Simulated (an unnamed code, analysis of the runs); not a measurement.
# A homologous series of junctions, from chain of 1 furan ring with thiolate ends, between Au (111) faces with adatoms, part 4 of 4

How fast does the conductance fall as the molecule grows?

unnamed code; DFT PBE, plane waves, PAW; relaxation of a junction, electrodes held but for their tips (the session's first sound run).

So far, conductance of the junction (G₀): step 3 (transmission between the leads, 83 atoms, molecule …) 0.858; step 6 (90 atoms, molecule oligofuran 2, thiolate ends, units 2) 0.698.

## 8. Relaxation of the scattering region, 97 atoms, molecule oligofuran 3, thiolate ends, units 3

This step: DFT PBE, plane waves, PAW; relaxation of a junction, electrodes held but for their tips (unnamed code).

System of this step: chain of 3 furan rings with thiolate ends, between Au (111) faces with adatoms. The cell holds 97 atoms: 74 Au, 2 S, 12 C, 3 O and 6 H. Its edges and angles: a = 8.825 Å, b = 8.825 Å, c = 36.196 Å, α = 90.0°, β = 90.0°, γ = 60.0°. Electrodes: Au (111) 3x3 face with an adatom; the apex atoms were set 14.916 Å apart; the free molecule is Sc1ccc(-c2ccc(-c3ccc(S)o3)o2)o1. Regions: lower lead, 37 atoms (37 Au); bridge, 23 atoms (2 S, 12 C, 3 O and 6 H); upper lead, 37 atoms (37 Au). The structure is stacked along c, and the current runs across the ab planes.

The bridge and the electrodes' tips relax, while 72 atoms stay at the lead's spacing, so that the ends still repeat as a lead.

input.yaml

```yaml
crystal:
  lattice:
    - [8.8246926292, 0.0, 0.0]
    - [4.4123463146, 7.6424079975, 0.0]
    - [0.0, 0.0, 36.1961886104]
  atoms:
    - { symbol: Au, position: [0.722222222, 0.722222222, 0.0] }
    - { symbol: Au, position: [0.722222222, 0.055555556, 0.0] }
    - { symbol: Au, position: [0.722222222, 0.388888889, 0.0] }
    - { symbol: Au, position: [0.055555556, 0.722222222, 0.0] }
    - { symbol: Au, position: [0.055555556, 0.055555556, 0.0] }
    - { symbol: Au, position: [0.055555556, 0.388888889, 0.0] }
    - { symbol: Au, position: [0.388888889, 0.722222222, 0.0] }
    - { symbol: Au, position: [0.388888889, 0.055555556, 0.0] }
    - { symbol: Au, position: [0.388888889, 0.388888889, 0.0] }
    - { symbol: Au, position: [0.833333333, 0.833333333, 0.066354421] }
    - { symbol: Au, position: [0.833333333, 0.166666667, 0.066354421] }
    - { symbol: Au, position: [0.833333333, 0.5, 0.066354421] }
    - { symbol: Au, position: [0.166666667, 0.833333333, 0.066354421] }
    - { symbol: Au, position: [0.166666667, 0.166666667, 0.066354421] }
    - { symbol: Au, position: [0.166666667, 0.5, 0.066354421] }
    - { symbol: Au, position: [0.5, 0.833333333, 0.066354421] }
    - { symbol: Au, position: [0.5, 0.166666667, 0.066354421] }
    - { symbol: Au, position: [0.5, 0.5, 0.066354421] }
    - { symbol: Au, position: [0.944444444, 0.944444444, 0.132708841] }
    - { symbol: Au, position: [0.944444444, 0.277777778, 0.132708841] }
    - { symbol: Au, position: [0.944444444, 0.611111111, 0.132708841] }
    - { symbol: Au, position: [0.277777778, 0.944444444, 0.132708841] }
    - { symbol: Au, position: [0.277777778, 0.277777778, 0.132708841] }
    - { symbol: Au, position: [0.277777778, 0.611111111, 0.132708841] }
    - { symbol: Au, position: [0.611111111, 0.944444444, 0.132708841] }
    - { symbol: Au, position: [0.611111111, 0.277777778, 0.132708841] }
    - { symbol: Au, position: [0.611111111, 0.611111111, 0.132708841] }
    - { symbol: Au, position: [0.055555556, 0.055555556, 0.199063262] }
    - { symbol: Au, position: [0.055555556, 0.388888889, 0.199063262] }
    - { symbol: Au, position: [0.055555556, 0.722222222, 0.199063262] }
[... 61 atom lines left out ...]
    - { symbol: Au, position: [0.944444444, 0.611111111, 0.933645579] }
    - { symbol: Au, position: [0.944444444, 0.944444444, 0.933645579] }
    - { symbol: Au, position: [0.944444444, 0.277777778, 0.933645579] }
    - { symbol: Au, position: [0.277777778, 0.611111111, 0.933645579] }
    - { symbol: Au, position: [0.277777778, 0.944444444, 0.933645579] }
    - { symbol: Au, position: [0.277777778, 0.277777778, 0.933645579] }
kpoints:
  mp_grid: { grid: [2, 2, 1] }
scf:
  occupations: { method: fermi_dirac, width: 0.1 }
hamiltonian:
  xc: pbe
relax:
  constraints:
    - { sites: [0, 1, 2, 3, 4, 5, 6, 7, 8, 9, 10, 11, 12, 13, 14, 15, 16, 17, 18, 19, 20, 21, 22, 23, 24, 25, 26, 27, 28, 29, 30, 31, 32, 33, 34, 35, 61, 62, 63, 64, 65, 66, 67, 68, 69, 70, 71, 72, 73, 74, 75, 76, 77, 78, 79, 80, 81, 82, 83, 84, 85, 86, 87, 88, 89, 90, 91, 92, 93, 94, 95, 96] }
  f_tol: 0.05
  max_steps: 35
```

Run with:

```console
dft run input.yaml --threads 16 --pin off --max-ram 61440MiB --backend cuda --events-out ev --progress --plain --runs-dir out --max-vram 78GiB
```

Numbers of over 12 decimals in the logs are rounded to 6 here.

Output:

```text
Warning: the atoms were moved onto the symmetric positions of the space group found under crystal.symmetry.tolerance 1.0e-5 (fractional; no operation is sought that the atoms, as they stand in a round, miss by more than twice it, and no atom is moved by as much as it), and the run uses the moved positions. Before a round's move an operation carried an atom to 7.08e-5 Å from where it should land, the largest such dist [...]
[...]
SCF 1 converged in 11 iterations: F = -979649.053396 eV  dr2 = 2.56e-5
[...]
- { symbol: Au, position: [0.277777778, 0.944444444, 0.734582] }
    - { symbol: Au, position: [0.611111111, 0.277778, 0.734582] }
    - { symbol: Au, position: [0.611111111, 0.611111, 0.734582] }
    - { symbol: Au, position: [0.611111, 0.944444444, 0.734582] }
    - { symbol: Au, position: [0.944444, 0.277778, 0.734582] }
[...]
- { symbol: Au, position: [0.944444, 0.277778, 0.933646] }
    - { symbol: Au, position: [0.277778, 0.611111, 0.933646] }
    - { symbol: Au, position: [0.277777778, 0.944444444, 0.933646] }
    - { symbol: Au, position: [0.277778, 0.277778, 0.933646] }
[key lines of the parts left out:]
SCF converged after 4 iterations
```

It took 42 s on 1 × NVIDIA GB200 with 16 threads of Arm Neoverse V2, shared host; peak memory 1.9 GiB.

The steps of the relaxation:

| step | energy less that of the first step (eV) | largest force component (eV/Å) |
| --- | --- | --- |
| 1 | 0.0000 | 1.2513 |
| 2 | -0.4209 | 1.0069 |
| 3 | -0.6326 | 0.6795 |
| 4 | -0.6925 | 0.1103 |
| 5 | -0.7005 | 0.0719 |
| 6 | -0.7104 | 0.0720 |
| 7 | -0.7225 | 0.1276 |
| 8 | -0.7364 | 0.1001 |
| 9 | -0.7491 | 0.1228 |
| 10 | -0.7582 | 0.1141 |
| 11 | -0.7625 | 0.1290 |
| 12 | -0.7660 | 0.1700 |
| 13 | -0.7702 | 0.1172 |
| 14 | -0.7776 | 0.0494 |
| 15 | -0.7776 | 0.0495 |
| 16 | -0.7799 | 0.0554 |
| 17 | -0.7812 | 0.0381 |
| 18 | -0.7812 | 0.0380 |

The atoms that moved most (Å):

| atom | dx | dy | dz | length |
| --- | --- | --- | --- | --- |
| S54 | 0.968 | -1.231 | -0.375 | 1.610 |
| S38 | 0.968 | 1.231 | 0.375 | 1.610 |
| H60 | 1.189 | -0.984 | -0.043 | 1.544 |
| H55 | 1.189 | 0.983 | 0.043 | 1.544 |
| C52 | 1.203 | -0.905 | -0.177 | 1.516 |
| C39 | 1.203 | 0.905 | 0.177 | 1.516 |
| C51 | 1.243 | -0.837 | -0.099 | 1.501 |
| C40 | 1.243 | 0.837 | 0.099 | 1.501 |

The largest force component on a free atom ends at 0.038 eV/Å, under the limit of 0.05. The apex atoms end 15.09 Å apart, and their nearest bridge atoms lie at 2.32 Å (Au–S) and 2.32 Å (Au–S).

## 9. Transmission between the leads, 97 atoms, molecule oligofuran 3, thiolate ends, units 3

This step: DFT PBE, plane waves, PAW; transmission of a junction between electrodes (unnamed code).

The transmission is computed for this geometry in the same way.

input.yaml

```yaml
crystal:
  lattice:
    - [8.8246926292, 0.0, 0.0]
    - [4.4123463146, 7.6424079975, 0.0]
    - [0.0, 0.0, 36.1961886104]
  atoms:
    - { symbol: Au, position: [0.722222222, 0.722222222, 4.2e-09] }
    - { symbol: Au, position: [0.722222222, 0.055555556, 4.2e-09] }
    - { symbol: Au, position: [0.722222222, 0.388888889, 4.2e-09] }
    - { symbol: Au, position: [0.055555556, 0.722222222, 4.2e-09] }
    - { symbol: Au, position: [0.0555555555, 0.055555556, 4.2e-09] }
    - { symbol: Au, position: [0.0555555555, 0.388888889, 4.2e-09] }
    - { symbol: Au, position: [0.388888889, 0.722222222, 4.2e-09] }
    - { symbol: Au, position: [0.3888888885, 0.055555556, 4.2e-09] }
    - { symbol: Au, position: [0.388888889, 0.388888889, 4.2e-09] }
    - { symbol: Au, position: [0.8333333335, 0.833333333, 0.0663544247] }
    - { symbol: Au, position: [0.833333333, 0.166666667, 0.0663544247] }
    - { symbol: Au, position: [0.833333333, 0.5, 0.0663544247] }
    - { symbol: Au, position: [0.166666667, 0.833333333, 0.0663544247] }
    - { symbol: Au, position: [0.1666666665, 0.166666667, 0.0663544247] }
    - { symbol: Au, position: [0.166666667, 0.5, 0.0663544247] }
    - { symbol: Au, position: [0.5, 0.833333333, 0.0663544247] }
    - { symbol: Au, position: [0.5, 0.166666667, 0.0663544247] }
    - { symbol: Au, position: [0.5, 0.5, 0.0663544247] }
    - { symbol: Au, position: [0.9444444445, 0.944444444, 0.1327088452] }
    - { symbol: Au, position: [0.944444444, 0.277777778, 0.1327088452] }
    - { symbol: Au, position: [0.9444444445, 0.611111111, 0.1327088452] }
    - { symbol: Au, position: [0.277777778, 0.944444444, 0.1327088452] }
    - { symbol: Au, position: [0.277777778, 0.277777778, 0.1327088452] }
    - { symbol: Au, position: [0.277777778, 0.611111111, 0.1327088452] }
    - { symbol: Au, position: [0.6111111115, 0.944444444, 0.1327088452] }
    - { symbol: Au, position: [0.611111111, 0.277777778, 0.1327088452] }
    - { symbol: Au, position: [0.611111111, 0.611111111, 0.1327088452] }
    - { symbol: Au, position: [0.0555555555, 0.055555556, 0.1990632657] }
    - { symbol: Au, position: [0.0555555555, 0.388888889, 0.1990632657] }
    - { symbol: Au, position: [0.055555556, 0.722222222, 0.1990632657] }
[... 61 atom lines left out ...]
    - { symbol: Au, position: [0.9444444445, 0.611111111, 0.9336455832] }
    - { symbol: Au, position: [0.9444444445, 0.944444444, 0.9336455832] }
    - { symbol: Au, position: [0.944444444, 0.277777778, 0.9336455832] }
    - { symbol: Au, position: [0.277777778, 0.611111111, 0.9336455832] }
    - { symbol: Au, position: [0.277777778, 0.944444444, 0.9336455832] }
    - { symbol: Au, position: [0.277777778, 0.277777778, 0.9336455832] }
kpoints:
  mp_grid: { grid: [4, 4, 1] }
scf:
  occupations: { method: fermi_dirac, width: 0.1 }
hamiltonian:
  xc: pbe
output:
  transmission: { leads: [[88, 0]], e_range: [-0.7, 0.7], de: 0.035, kmesh: [4, 4] }
  dos: { projected: true, e_range: [-5, 4] }
  write_potential: true
  write_density: true
  volumetric_format: npy
```

Output:

```text
[...]
Crystal: 97 atoms, lattice volume = 2441.140 Å³
Basis set: ecut = 420 eV, 47671 PW (Γ)
Bands: 894, of which v1, the nominal top of the filled ones, is band 745 counted from 1 (744 counted from 0)
Symmetry: 2 space group operations
[...]
k-points: 7 of 16 (time reversal used)
[...]
basis      : 595 plane waves across, 54 finite elements along
  points     : 10, standing for a mesh of 4 x 4
  on the GPU : 9 of these points; the CPU solved the others: they were too small for the GPU, or it had no memory for them, could not solve them or had refused or failed an earlier call
[...]
filled         : 3.5 meV over the level at which it is neutral
    channels       : 7.687500e0 a spin
[...]
junction   : crystal 0 to crystal 0, -0.50 to 33.29 Å
    transmission   : 7.380649e-1 a spin
[...]
resistance     : 1.1565e-2 Ω µm² beyond half of each lead's own
[key lines of the parts left out:]
SCF converged after 11 iterations
```

The job ended after 8.1 min (1 × NVIDIA GB200 with 16 threads; peak memory 18 GiB; 73 min of CPU time).

The transmission, one spin by energy, zero at the Fermi level:

energy (eV), transmission, one spin and a bar:
```
   -0.700      0.382 ############
   -0.665      0.263 ########
   -0.595      0.159 #####
   -0.560      0.136 ####
   -0.490      0.116 ####
   -0.455      0.115 ###
   -0.420      0.122 ####
   -0.350      0.155 #####
   -0.315      0.178 ######
   -0.280      0.198 ######
   -0.210      0.260 ########
   -0.175      0.333 ##########
   -0.105      0.657 #####################
   -0.070      0.888 ############################
   -0.035      0.943 ##############################
    0.000      0.738 #######################
    0.035      0.490 ################
    0.070      0.309 ##########
    0.105      0.191 ######
    0.175      0.092 ###
    0.210      0.067 ##
    0.280      0.083 ##
    0.315      0.096 ###
    0.350      0.063 ##
    0.420      0.018 
    0.455      0.013 
    0.490      0.011 
    0.560      0.008 
    0.595      0.007 
    0.665      0.006 
    0.700      0.005
```

The conductance is 0.686 G₀. The conductance is 0.98 times that of the last run that gave one. The lead's Hamiltonian steps by 22.3 meV, which the program lets pass, though it counts in the error estimate. The largest term of the program's error estimate is 38 %, from the steps of its leads' Hamiltonians or their offsets.

## 10. Comparing the runs

Times are for 1 × NVIDIA GB200 with 16 threads of Arm Neoverse V2, shared host. The runs compared:

| no. | molecule | units | transmission at the energy nearest the Fermi level, one spin | step of the lead's Hamiltonian (meV) | conductance of the junction (S/m²) | conductance of the junction (G₀) | added resistance times area (Ω um²) | time | memory (GiB) |
| --- | --- | --- | --- | --- | --- | --- | --- | --- | --- |
| 1 | oligofuran 1, thiolate ends | 1 | 0.8945 | 24.3 | 9.86e13 | 0.8585 | 0.009007 | 2.7 min | 17 |
| 2 | oligofuran 2, thiolate ends | 2 | 0.8543 | 25.2 | 8.02e13 | 0.6977 | 0.01134 | 3.9 min | 19 |
| 3 | oligofuran 3, thiolate ends | 3 | 0.7381 | 22.3 | 7.88e13 | 0.6856 | 0.01157 | 8.1 min | 18 |

The runs together. Transmission against energy, zero at the Fermi level:

| energy (eV) | oligofuran 1, thiolate ends, 1 | oligofuran 2, thiolate ends, 2 | oligofuran 3, thiolate ends, 3 |
| --- | --- | --- | --- |
| -0.700 | 0.0817 | 0.0342 | 0.382 |
| -0.665 | 0.0864 | 0.0327 | 0.263 |
| -0.595 | 0.0999 | 0.0314 | 0.159 |
| -0.560 | 0.110 | 0.0315 | 0.136 |
| -0.490 | 0.143 | 0.0338 | 0.116 |
| -0.455 | 0.170 | 0.0362 | 0.115 |
| -0.420 | 0.207 | 0.0406 | 0.122 |
| -0.350 | 0.282 | 0.0529 | 0.155 |
| -0.315 | 0.324 | 0.0615 | 0.178 |
| -0.280 | 0.368 | 0.0733 | 0.198 |
| -0.210 | 0.510 | 0.115 | 0.260 |
| -0.175 | 0.615 | 0.159 | 0.333 |
| -0.105 | 0.845 | 0.373 | 0.657 |
| -0.070 | 0.924 | 0.621 | 0.888 |
| -0.035 | 0.942 | 0.895 | 0.943 |
| 0.000 | 0.894 | 0.854 | 0.738 |
| 0.035 | 0.804 | 0.545 | 0.49 |
| 0.070 | 0.7 | 0.307 | 0.309 |
| 0.105 | 0.595 | 0.191 | 0.191 |
| 0.175 | 0.406 | 0.0864 | 0.0916 |
| 0.210 | 0.322 | 0.0628 | 0.0665 |
| 0.280 | 0.395 | 0.0556 | 0.0833 |
| 0.315 | 0.456 | 0.0449 | 0.0960 |
| 0.350 | 0.442 | 0.0336 | 0.0628 |
| 0.420 | 0.161 | 0.0200 | 0.0178 |
| 0.455 | 0.112 | 0.0164 | 0.0130 |
| 0.490 | 0.0891 | 0.0140 | 0.0106 |
| 0.560 | 0.0663 | 0.0107 | 0.00780 |
| 0.595 | 0.0593 | 0.00965 | 0.00692 |
| 0.665 | 0.0490 | 0.00804 | 0.00570 |
| 0.700 | 0.0451 | 0.00751 | 0.00526 |

## 11. Conductance and thermopower from T(E), 97 atoms

This step: Landauer integrals over the computed T(E), interpolated linearly between its energies (analysis of the runs above).

The thermopower is 38.5 μV/K. The Lorenz ratio is 0.71, where the Wiedemann-Franz law gives 1. These values rest on a semilocal level alignment and on the mesh across the current. Moving the level by up to 0.1 eV either way gives -37 to 87 μV/K.

## 12. The trend

This step: exponential fit of the conductance against length (analysis of the runs above).

A straight line through the logarithm tests for exponential decay.

Conductance at 300 K, interpolated from T(E) against repeat units:

| repeat units (unit) | conductance at 300 K, interpolated from T(E) (G₀) |
| --- | --- |
| 1.000 | 0.856 |
| 2.000 | 0.685 |
| 3.000 | 0.679 |

Least-squares line through the logarithm of the conductance at 300 K, interpolated from T(E) (ln values against repeat units). The fit:

| slope | intercept | r.m.s. residual | points |
| --- | --- | --- | --- |
| -0.1154 | -0.07595 | 0.05061 | 3 |

By hand, from the ends of the series: β = ln(0.856 / 0.679) / (3 − 1) = 0.12 a unit.

## 13. The decay a length

The same fit against the distance of the apex atoms as built gives a decay per Å, which compares across series.

The conductance at 300 K, interpolated from T(E) by distance of the apex atoms as built:

| distance of the apex atoms as built (Å) | conductance at 300 K, interpolated from T(E) (G₀) |
| --- | --- |
| 7.34 | 0.856 |
| 9.62 | 0.685 |
| 14.92 | 0.679 |

Least-squares line through the logarithm of the conductance at 300 K, interpolated from T(E) (ln values against distance of the apex atoms as built). The fit:

| slope | intercept | r.m.s. residual | points |
| --- | --- | --- | --- |
| -0.02538 | -0.03716 | 0.07047 | 3 |

The line has a slope of -0.0254 per Å in ln G, and the 3 points scatter about it by 0.070.

## 14. The trend of the thermopower

This step: linear fit of the thermopower against length (analysis of the runs above).

In tunnelling off resonance the thermopower changes about linearly with length; a straight line tests that.

Thermopower at 300 K against repeat units:

| repeat units (unit) | thermopower at 300 K (μV/K) |
| --- | --- |
| 1.000 | 12.1 |
| 2.000 | 22.9 |
| 3.000 | 38.5 |

Least-squares line through the thermopower at 300 K (values against repeat units). The fit:

| slope | intercept | r.m.s. residual | points |
| --- | --- | --- | --- |
| 13.22 | -1.96 | 1.135 | 3 |

The line has a slope of 13.2 μV/K a repeat unit, and the 3 points scatter about it by 1.1 μV/K.

## 15. What came out

| Item | Value |
| --- | --- |
| conductance, chain of 1 furan ring with thiolate ends | 0.858 G₀ |
| thermopower, chain of 1 furan ring with thiolate ends | 12.1 μV/K |
| conductance, chain of 2 furan rings with thiolate ends | 0.698 G₀ |
| thermopower, chain of 2 furan rings with thiolate ends | 22.9 μV/K |
| conductance, chain of 3 furan rings with thiolate ends | 0.686 G₀ |
| thermopower, chain of 3 furan rings with thiolate ends | 38.5 μV/K |
| decay constant a repeat unit | 0.12 |
| decay constant a length | 0.025 per Å |

In words: The fitted decay constant is 0.12 a repeat unit, or 0.025 per Å. The conductance changes little with length, as where states that span the bridge lie at the Fermi level. In the first junction the transmission at the Fermi level is large, so states of the bridge and its contacts reach the Fermi level; how far they do hangs on a level alignment that a semilocal functional gives only roughly. The mesh of 4 × 4 points across the current is coarse: where the lead's channel count steps, T(E) can show bumps that belong to the mesh. Transport is coherent and elastic here: the atoms are frozen, so scattering by vibrations plays no part. The free region is short: held atoms still bear up to 0.7 eV/Å after a relaxation. Spin-orbit coupling is left out, which matters for the bands of heavy atoms. In 1 run the program finds the step of the lead's Hamiltonian too large, so longer leads may change the transmission. One term of the program's error estimate for a conductance, of a junction or of the perfect wire, reaches 47 % in this session.

[Logs are printed without paths, hosts, clocks, repeated set-up lines and the standing remarks that a program may print on its own settings, such as how far it seeks lower states.]

[Hosts, paths, dates, database ids (printed as entryN), source tags and the programs' standing remarks are cut or masked in the printed files.]
